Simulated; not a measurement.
# Sb monolayer: heat capacity C_V against temperature, fitted and tested on a withheld row

System: Sb monolayer, 2 Sb in the cell. Cell as run: a = 4.123, b = 4.123, c = 27.080 Å, angles 90.0, 90.0, 120.0°, 2 atoms. From the study “Sb monolayer: phonons and vibrational spectra”.

Method: DFT PBE, scalar-relativistic, plane waves, PAW. Settings shared by all rows: cutoff 420 eV, 9×9×1 k-mesh, 3×3×1 q-mesh, fixed occupations. Values taken over the cell's volume include its vacuum. The program's warnings: symmetry narrowed by fft grid. In a sheet or slab the interpolated bending branch near Γ is rough, since the rotational sum rule isn't imposed. Spin-orbit coupling is left out, which can matter for the heavy elements here. The starting cell was built on a prototype and not taken from a measurement. These are harmonic frequencies at zero temperature: anharmonic shifts, linewidths and thermal expansion are left out.

Harmonic thermodynamic functions per atom, from the density of states. Interpolated from a 3×3×1 q mesh.

Computed values, one withheld:

| temperature (K) | heat capacity C_V (J/mol-atom/K) |
| --- | --- |
| 0 | 0.00 |
| 100 | 20.14 |
| 200 | 23.48 |
| 300 | ? |
| 400 | 24.53 |
| 500 | 24.66 |
| 600 | 24.74 |
| 700 | 24.78 |
| 800 | 24.81 |
| 900 | 24.83 |
| 1000 | 24.84 |

Q: What heat capacity C_V should the row at temperature = 300 K hold? Fit a suitable law to the other rows.

**Law.** At high temperature the harmonic heat capacity approaches 3R as C_V = 3R (1 − Θ²/20T² + b/T⁴), a parabola in 1/T², with Θ the second-moment Debye temperature. Only rows above 0.85 × 3R are used. In symbols, C_V = c0 + c1 w + c2 w², w = 10⁴/T², with heat capacity C_V in J/mol-atom/K.

**Fit.** Least squares on 8 rows gives c0 = 24.9036, c1 = -6.077 and c2 = 1.5295.

| temperature (K) | w | computed | fit | computed − fit |
| --- | --- | --- | --- | --- |
| 200 | 0.25 | 23.48 | 23.480 | 0.000 |
| 400 | 0.0625 | 24.53 | 24.530 | 0.000 |
| 500 | 0.04 | 24.66 | 24.663 | -0.003 |
| 600 | 0.027778 | 24.74 | 24.736 | 0.004 |
| 700 | 0.020408 | 24.78 | 24.780 | 0.000 |
| 800 | 0.015625 | 24.81 | 24.809 | 0.001 |
| 900 | 0.012346 | 24.83 | 24.829 | 0.001 |
| 1000 | 0.01 | 24.84 | 24.843 | -0.003 |

The intercept, 24.9, stands against 3R = 24.94 J/(mol K). From the linear term, Θ = √(−20 × 10⁴ c1 / c0) = 221 K.

**Prediction.** At temperature = 300 K, w = 0.11111, so the law predicts 24.247 J/mol-atom/K. The computed value is 24.25 J/mol-atom/K, within one unit of its last digit of the prediction. The row lies between fitted rows, so this is an interpolation. The miss is of the size of the rounding of the printed values.

Cost of the run (DFPT phonons, PBE, Sb, 2 atoms, k-mesh 9×9×1, cutoff 420 eV, q-mesh 3×3×1): 60 s of wall time on 8 threads of Arm Neoverse V1, shared host.

[Hosts, paths, dates, database ids (printed as entryN), source tags and the programs' standing remarks are cut or masked in the printed files.]
